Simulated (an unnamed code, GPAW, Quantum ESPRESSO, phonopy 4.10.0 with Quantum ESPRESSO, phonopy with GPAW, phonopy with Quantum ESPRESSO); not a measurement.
**CaI2 (P-3m1): frozen phonons in the unit cell**

Wanted: relaxed cell and Γ modes of CaI2 (P-3m1), from more than one program.

Program: Quantum ESPRESSO 7.5. Level of theory: DFT LDA, plane waves, GBRV ultrasoft pseudopotentials (first level). Results are calculated unless marked as measured.

## 1. Set-up

The cell holds 3 atoms: 1 Ca and 2 I. Its edges and angles: a = 4.450 Å, b = 4.450 Å, c = 20.000 Å, α = 90.0°, β = 90.0°, γ = 120.0°. Vacuum lies along c.

## 2. A first look

A cheap run with smearing and empty bands tells whether the crystal has a gap, which sets the smearing width and the k meshes later on.

This step: DFT LDA, scalar-relativistic, plane waves, PAW; PAW set soft_1 (unnamed code).

input.yaml reads:

```yaml
crystal:
  lattice:
    - [4.45, 0.0, 0.0]
    - [-2.225, 3.85381, 0.0]
    - [0.0, 0.0, 20.0]
  atoms:
    - { symbol: Ca, position: [0.0, 0.0, 0.5] }
    - { symbol: I, position: [0.333333, 0.666667, 0.5825] }
    - { symbol: I, position: [0.666667, 0.333333, 0.4175] }
kpoints:
  mp_grid: { grid: [6, 6, 1] }
hamiltonian:
  xc: lda
  pseudopotentials: { kind: paw, paw: { folder: soft_1 }, xc_functional: pbe }
scf:
  occupations: { method: gaussian, width: 0.1 }
output:
  forces: true
  stress: true
  eigenvalues: true
```

The run is started by

```bash
$ dft run input.yaml --threads 2 --pin off --max-ram 5120MiB --backend cpu --events-out ev --progress --plain --runs-dir out
```

Numbers of over 12 decimals in the logs are rounded to 6 here.

Log:

```text
Warning: the atoms were moved onto the symmetric positions of the space group found under crystal.symmetry.tolerance 1.0e-5 (fractional; no operation is sought that the atoms, as they stand in a round, miss by more than twice it, and no atom is moved by as much as it), and the run uses the moved positions. Before a round's move an operation carried an atom to 4.45e-6 Å from where it should land, the largest such dist [...]
Engine: dft, aarch64-unknown-linux-gnu
Pseudopotentials: kind: paw
Pseudopotential: Ca, paw, valence charge 10, recommended cutoff 420 eV (normal), soft_1/Ca.paw
Pseudopotential: I, paw, valence charge 17, recommended cutoff 420 eV (normal), soft_1/I.paw
Functional definition: SPW92
  exchange = slater_x
  correlation = pw_c
Crystal: 3 atoms, lattice volume = 342.989 Å³
Basis set: ecut = 420 eV, 6757 PW (Γ)
Bands: 27, of which v1, the nominal top of the filled ones, is band 22 counted from 1 (21 counted from 0)
[...]
E_smearing   = -0.000000  (= −TS)
  E_closure    = -0.000000  (closes the sum)
  Σ components = -16489.289639   (vs F -16489.289639, Δ=0.00e0)
--- Forces (eV/Å), atoms counted from 1 ---
  atom   1  Ca     0.00000000     0.00000000     0.00000000
  atom   2  I      0.00000000    -0.00000000     0.19124929
  atom   3  I     -0.00000000     0.00000000    -0.19124929
  max |Σ_I F_I| component: 2.31e-18 eV/Å
--- Stress (GPa, compression-positive) ---
       -0.062317       0.000000       0.000000
        0.000000      -0.062317       0.000000
        0.000000       0.000000       0.295194
  P = ⅓ Tr σ = 0.0569 GPa (0.569 kbar)
--- Band table (eV; the first three rows and the last of 7) ---
  k-point 0: bands = [... 18 lower, -3.9940, -3.4341, -3.1446, -3.1446, 1.3014, 1.4050, 1.4050, 2.0950, ... 1 higher]
  k-point 1: bands = [... 18 lower, -4.0018, -3.7806, -3.3333, -3.2656, 1.1402, 1.7082, 1.8912, 2.1932, ... 1 higher]
  k-point 2: bands = [... 18 lower, -4.2266, -4.0002, -3.6779, -3.4533, 0.7876, 2.2129, 2.2197, 2.6888, ... 1 higher]
  k-point 6: bands = [... 18 lower, -4.9460, -4.2185, -3.8283, -3.8283, 1.6357, 2.0233, 2.0233, 2.9995, ... 1 higher]
[key lines of the parts left out:]
SCF converged after 7 iterations
Free energy (F): -16489.289639 eV
Fermi energy:    -1.248777 eV
```

Run time: 2.2 s. Hardware: 2 threads of Arm Neoverse V1, shared host; peak memory 0.46 GiB.

Worked out from the results:

- gap on the k-mesh: 3.793 eV
- area per atom: 5.716 Å²

A gap of 3.8 eV opens on this mesh, so the crystal is taken as an insulator.

## 3. The level's own cell, Quantum ESPRESSO LDA

A level has its own equilibrium cell, which is sought here; levels that aren't relaxed below take the first one's cell. Plane waves with GBRV ultrasoft potentials: the basis doesn't move with the atoms and converges with the cutoff.

This step: DFT LDA, plane waves, GBRV ultrasoft pseudopotentials (Quantum ESPRESSO 7.5).

relax.py reads:

```python
import os
import numpy as np
from ase.io import read, write
from ase.calculators.espresso import Espresso, EspressoProfile
from ase.constraints import FixSymmetry
from ase.optimize import BFGS
from ase.filters import FrechetCellFilter

def calculator(label):
    return Espresso(profile=EspressoProfile(command='mpirun -n 2 pw.x -nk 2', pseudo_dir=os.path.abspath('pseudo')), directory=label,
                    pseudopotentials={'Ca': 'Ca.upf', 'I': 'I.upf'}, kpts=(6, 6, 1),
                    input_data=dict(ecutwfc=54.0, ecutrho=324.0, occupations='smearing', smearing='gaussian', degauss=0.002, conv_thr=1e-10,
                                    mixing_beta=0.7, electron_maxstep=200, tprnfor=True, tstress=True))

atoms = read('POSCAR')
atoms.set_constraint(FixSymmetry(atoms, symprec=1e-3))
atoms.calc = calculator('relax')
opt = BFGS(FrechetCellFilter(atoms, mask=[1, 1, 0, 0, 0, 1]), trajectory='relax.traj')
if not opt.run(fmax=0.002, steps=80):
    raise RuntimeError('relaxation not converged')
print('cell', atoms.cell.cellpar().round(4), 'volume per atom', round(atoms.get_volume() / len(atoms), 4))
```

POSCAR reads:

```
Ca I 
 1.0000000000000000
     4.4500000000000002    0.0000000000000000    0.0000000000000000
    -2.2250000000000001    3.8538100000000002    0.0000000000000000
     0.0000000000000000    0.0000000000000000   20.0000000000000000
 Ca  I  
   1   2
Direct
  0.0000000000000000  0.0000000000000000  0.5000000000000000
  0.3333330000000000  0.6666670000000000  0.5825000000000000
  0.6666670000000000  0.3333330000000000  0.4175000000000000
```

The run is started by

```bash
$ python relax.py
```

Log:

```text
[clock times left out]
Step          Energy          fmax
BFGS:    0    -2784.368038        0.194448
BFGS:    1    -2784.369151        0.185679
BFGS:    2    -2784.384310        0.174089
BFGS:    3    -2784.385144        0.166563
BFGS:    4    -2784.391843        0.014959
BFGS:    5    -2784.391890        0.001770
cell [  4.3445   4.3445  20.      90.      90.     120.    ] volume per atom 108.9721
```

The steps of the relaxation:

| step | energy less that of the first step (eV) | largest force (eV/Å) | volume (Å³) |
| --- | --- | --- | --- |
| 1 | 0.0000 | 0.1944 | 342.99 |
| 2 | -0.0011 | 0.1857 | 342.85 |
| 3 | -0.0163 | 0.0418 | 338.38 |
| 4 | -0.0171 | 0.0443 | 337.61 |
| 5 | -0.0238 | 0.0150 | 326.98 |
| 6 | -0.0239 | 0.0018 | 326.92 |

| cell as run | before | after | change |
| --- | --- | --- | --- |
| a (Å) | 4.450 | 4.344 | -2.4 % |
| b (Å) | 4.450 | 4.344 | -2.4 % |

The atoms that moved most (Å, along periodic axes as changes of fractional coordinates times the final cell, across vacuum about the mean position):

| atom | dx | dy | dz | length |
| --- | --- | --- | --- | --- |
| I2 | 0.000 | 0.000 | 0.105 | 0.105 |
| I3 | 0.000 | 0.000 | -0.105 | 0.105 |

Final coordinates:

```cif
data_structure
_symmetry_space_group_name_H-M 'P 1'
_symmetry_Int_Tables_number 1
_cell_length_a 4.3445
_cell_length_b 4.3445
_cell_length_c 20.0000
_cell_angle_alpha 90.000
_cell_angle_beta 90.000
_cell_angle_gamma 120.000
_cell_volume 326.92
loop_
_atom_site_label
_atom_site_type_symbol
_atom_site_fract_x
_atom_site_fract_y
_atom_site_fract_z
_atom_site_occupancy
Ca1 Ca 0.00000 0.00000 0.50000 1
I2 I 0.33333 0.66667 0.58775 1
I3 I 0.66667 0.33333 0.41225 1
```

Worked out from the results:

```yaml
area_per_atom: 5.449 Å²
```

The cutoff is raised for this step, since the stress converges more slowly than the forces and a low one would shrink the cell.

## 4. Forces on displaced atoms, Quantum ESPRESSO LDA (own cell)

At the zone centre all cells move alike, so single atoms of the unit cell are moved, by 0.01 Å along the few directions that symmetry leaves unlike. In this tall cell the chosen directions point almost along c, so the in-plane shifts are only some thousandths of an Å and the in-plane and shear modes carry more noise.

forces.py reads:

```python
import os
import numpy as np
from ase.io import read, write
from ase.calculators.espresso import Espresso, EspressoProfile
from glob import glob

def calculator(label):
    return Espresso(profile=EspressoProfile(command='mpirun -n 2 pw.x -nk 2', pseudo_dir=os.path.abspath('pseudo')), directory=label,
                    pseudopotentials={'Ca': 'Ca.upf', 'I': 'I.upf'}, kpts=(6, 6, 1),
                    input_data=dict(ecutwfc=40.0, ecutrho=240.0, occupations='smearing', smearing='gaussian', degauss=0.002, conv_thr=1e-10,
                                    mixing_beta=0.7, electron_maxstep=200, tprnfor=True, tstress=False))

forces = []
for name in sorted(glob('POSCAR-*')):
    atoms = read(name, format='vasp')
    atoms.calc = calculator(name.replace('POSCAR', 'disp'))
    forces.append(atoms.get_forces())
    print(name, 'energy', round(atoms.get_potential_energy(), 6), 'eV  largest force', round(float(abs(forces[-1]).max()), 5), 'eV/A', flush=True)
np.save('forces.npy', np.array(forces))
```

POSCAR reads:

```
Ca I 
 1.0000000000000000
     4.3444814238624732    0.0000000000000000    0.0000000000000000
    -2.1722407119312366    3.7624312793344914    0.0000000000000000
     0.0000000000000000    0.0000000000000000   20.0000000000000000
 Ca  I  
   1   2
Direct
  0.0000000000000000  0.0000000000000000  0.5000000000000000
  0.3333333333333333  0.6666666666666665  0.5877510000000000
  0.6666666666666666  0.3333333333333333  0.4122490000000000
```

displace.py reads:

```python
import phonopy
from phonopy.interface.calculator import read_crystal_structure, write_supercells_with_displacements

cell, info = read_crystal_structure('POSCAR', interface_mode='vasp')
ph = phonopy.Phonopy(cell, supercell_matrix=[1, 1, 1], primitive_matrix='P')
ph.generate_displacements(distance=0.01)
write_supercells_with_displacements('vasp', ph.supercell, ph.supercells_with_displacements)
ph.save('phonopy_disp.yaml')
print(len(ph.supercells_with_displacements), 'displaced supercells of', len(ph.supercell), 'atoms')
```

The run is started by

```bash
$ python displace.py
$ python forces.py
```

Log:

```text
POSCAR-001 energy -2784.389531 eV  largest force 0.06758 eV/A
POSCAR-002 energy -2784.389694 eV  largest force 0.03782 eV/A
POSCAR-003 energy -2784.38972 eV  largest force 0.03448 eV/A
```

The largest force components lie between 0.034 and 0.068 eV/Å. The forces are taken at 40 Ry, well under the cutoff of the relaxation, so they carry a larger basis error.

## 5. From forces to phonons, Quantum ESPRESSO LDA (own cell)

Forces over shifts give the constants, symmetry fills in the rest, and the drift of the forces is removed so that the acoustic modes vanish at Γ.

phonons.py reads:

```python
import numpy as np
import phonopy

ph = phonopy.load('phonopy_disp.yaml', produce_fc=False, is_nac=False)
f = np.load('forces.npy')
ph.forces = f - f.mean(axis=1, keepdims=True)
ph.produce_force_constants()
ph.symmetrize_force_constants()
ph.run_qpoints([[0, 0, 0]])
print('THz', np.round(ph.qpoints.frequencies[0], 3))
ph.set_irreps([0, 0, 0], degeneracy_tolerance=0.05)
ph.show_irreps()
```

The run is started by

```bash
$ python phonons.py
```

Log:

```text
THz [-0.    -0.     0.     2.146  2.146  2.757  5.017  5.017  6.986]

-------------------------------
  Irreducible representations
-------------------------------
q-point: [0. 0. 0.]
Point group: -3m
Point group at q-point: -3m

Original rotation matrices:

     1         2         3         4         5         6
 --------  --------  --------  --------  --------  --------
  1  0  0  -1  0  0   0 -1  0   0  1  0  -1  1  0   1 -1  0
  0  1  0   0 -1  0   1 -1  0  -1  1  0  -1  0  0   1  0  0
  0  0  1   0  0 -1   0  0  1   0  0 -1   0  0  1   0  0 -1

     7         8         9        10        11        12
 --------  --------  --------  --------  --------  --------
  0  1  0   0 -1  0   1 -1  0  -1  1  0  -1  0  0   1  0  0
  1  0  0  -1  0  0   0 -1  0   0  1  0  -1  1  0   1 -1  0
  0  0 -1   0  0  1   0  0 -1   0  0  1   0  0 -1   0  0  1

Transformation matrix:

 1.000  0.000  0.000
 0.000  1.000  0.000
 0.000  0.000  1.000

Rotation matrices after transformation matrix:

     E         i        C3        S6        C3        S6
 --------  --------  --------  --------  --------  --------
  1  0  0  -1  0  0   0 -1  0   0  1  0  -1  1  0   1 -1  0
  0  1  0   0 -1  0   1 -1  0  -1  1  0  -1  0  0   1  0  0
  0  0  1   0  0 -1   0  0  1   0  0 -1   0  0  1   0  0 -1

    C2'       sgd       C2'       sgd       C2'       sgd
 --------  --------  --------  --------  --------  --------
  0  1  0   0 -1  0   1 -1  0  -1  1  0  -1  0  0   1  0  0
  1  0  0  -1  0  0   0 -1  0   0  1  0  -1  1  0   1 -1  0
  0  0 -1   0  0  1   0  0 -1   0  0  1   0  0 -1   0  0  1

Character table:

  1 (  -0.000): Not found. Try adjusting tolerance value in IRREPS.
    ( 3,   0.0) ( 3, 180.0) ( 0,   0.0) ( 0,   0.0) ( 0,   0.0) ( 0,   0.0)
    ( 1, 180.0) ( 1,   0.0) ( 1, 180.0) ( 1,   0.0) ( 1, 180.0) ( 1,   0.0)

  4 (   2.146): Eg
    ( 2,   0.0) ( 2,   0.0) ( 1, 180.0) ( 1, 180.0) ( 1, 180.0) ( 1, 180.0)
    ( 0,   0.0) ( 0,   0.0) ( 0,   0.0) ( 0,   0.0) ( 0,   0.0) ( 0,   0.0)

  6 (   2.757): A1g
    ( 1,   0.0) ( 1,   0.0) ( 1,   0.0) ( 1,   0.0) ( 1,   0.0) ( 1,   0.0)
    ( 1,   0.0) ( 1,   0.0) ( 1,   0.0) ( 1,   0.0) ( 1,   0.0) ( 1,   0.0)

  7 (   5.017): Eu
    ( 2,   0.0) ( 2, 180.0) ( 1, 180.0) ( 1,   0.0) ( 1, 180.0) ( 1,   0.0)
    ( 0,   0.0) ( 0,   0.0) ( 0,   0.0) ( 0,   0.0) ( 0,   0.0) ( 0,   0.0)

  9 (   6.986): A2u
    ( 1,   0.0) ( 1, 180.0) ( 1,   0.0) ( 1, 180.0) ( 1,   0.0) ( 1, 180.0)
    ( 1, 180.0) ( 1,   0.0) ( 1, 180.0) ( 1,   0.0) ( 1, 180.0) ( 1,   0.0)
```

Worked out from the results:

- highest optical zone-centre mode (no LO-TO term): 233.0 cm⁻¹
- lowest optical zone-centre mode: 71.57 cm⁻¹

No LO-TO term; unit eigenvectors of the mass-weighted matrix. Modes at Γ, with each element's share of the kinetic energy:

| mode | frequency (cm⁻¹) | Ca % | I % |
| --- | --- | --- | --- |
| 1 | 0.0 | 14 | 86 |
| 2 | 0.0 | 14 | 86 |
| 3 | 0.0 | 14 | 86 |
| 4 | 71.6 | 0 | 100 |
| 5 | 71.6 | 0 | 100 |
| 6 | 92.0 | 0 | 100 |
| 7 | 167.3 | 86 | 14 |
| 8 | 167.3 | 86 | 14 |
| 9 | 233.0 | 86 | 14 |

Displacements in mode 4 (71.6 cm⁻¹), the largest set to 1:
```
Ca1  0.00  0.00  0.00
I2   0.00  1.00  0.00
I3   0.00 -1.00  0.00
```

Displacements in mode 9 (233.0 cm⁻¹), the largest set to 1:
```
Ca1  0.00  0.00  1.00
I2   0.00  0.00 -0.16
I3   0.00  0.00 -0.16
```

The lowest optical mode at Γ lies at 72 cm⁻¹.

## 6. Relaxing the cell, GPAW LDA

A level has its own equilibrium cell, which is sought here; levels that aren't relaxed below take the first one's cell. Plane waves don't move with the atoms and converge with the cutoff; the PAW setups add fixed atomic parts.

This step: DFT LDA, scalar-relativistic, plane waves, GPAW PAW setups (GPAW 26.7.0).

relax.py reads:

```python
import os
import numpy as np
from ase.io import read, write
from gpaw import GPAW, PW, FermiDirac
from ase.constraints import FixSymmetry
from ase.optimize import BFGS
from ase.filters import FrechetCellFilter

def calculator(label):
    return GPAW(mode=PW(650), xc='LDA', kpts={'size': (6, 6, 1), 'gamma': True}, occupations=FermiDirac(0.01),
                convergence={'forces': 1e-4, 'density': 1e-7}, maxiter=200, txt=label + '.txt')

atoms = read('POSCAR')
atoms.set_constraint(FixSymmetry(atoms, symprec=1e-3))
atoms.calc = calculator('relax')
opt = BFGS(FrechetCellFilter(atoms, mask=[1, 1, 0, 0, 0, 1]), trajectory='relax.traj')
if not opt.run(fmax=0.002, steps=80):
    raise RuntimeError('relaxation not converged')
print('cell', atoms.cell.cellpar().round(4), 'volume per atom', round(atoms.get_volume() / len(atoms), 4))
```

POSCAR is that of step 4.

The run is started by

```bash
$ mpirun -n 2 gpaw python relax.py
```

Log:

```text
[clock times left out]
Step          Energy          fmax
BFGS:    0      -11.164284        0.035472
BFGS:    1      -11.164337        0.031958
BFGS:    2      -11.164560        0.003050
BFGS:    3      -11.164560        0.003102
BFGS:    4      -11.164576        0.002504
BFGS:    5      -11.164580        0.001001
cell [  4.3538   4.3538  20.      90.      90.     120.    ] volume per atom 109.4406
cell [  4.3538   4.3538  20.      90.      90.     120.    ] volume per atom 109.4406
```

The steps of the relaxation:

| step | energy less that of the first step (eV) | largest force (eV/Å) | volume (Å³) |
| --- | --- | --- | --- |
| 1 | 0.0000 | 0.0235 | 326.92 |
| 2 | -0.0001 | 0.0207 | 327.03 |
| 3 | -0.0003 | 0.0030 | 327.98 |
| 4 | -0.0003 | 0.0031 | 327.99 |
| 5 | -0.0003 | 0.0025 | 328.24 |
| 6 | -0.0003 | 0.0010 | 328.32 |

| cell as run | before | after | change |
| --- | --- | --- | --- |
| a (Å) | 4.344 | 4.354 | +0.2 % |
| b (Å) | 4.344 | 4.354 | +0.2 % |

The relaxed structure:

```
CELL_PARAMETERS angstrom
4.35381 0.00000 0.00000
-2.17691 3.77051 0.00000
0.00000 0.00000 20.00000
ATOMIC_POSITIONS crystal
Ca 0.00000 0.00000 0.50000
I 0.33333 0.66667 0.58783
I 0.66667 0.33333 0.41217
```

Numbers from this step:

```
area per atom : 5.472 Å²
```

The cutoff is raised for this step, since the stress converges more slowly than the forces and a low one would shrink the cell.

(Part 1 of 2 ends here.)

[Host names and launcher messages were left out of these logs when they were recorded.]

[Logs are printed without paths, hosts, clocks, repeated set-up lines and the standing remarks that a program may print on its own settings, such as how far it seeks lower states.]

[Hosts, paths, dates, database ids (printed as entryN), source tags and the programs' standing remarks are cut or masked in the printed files.]
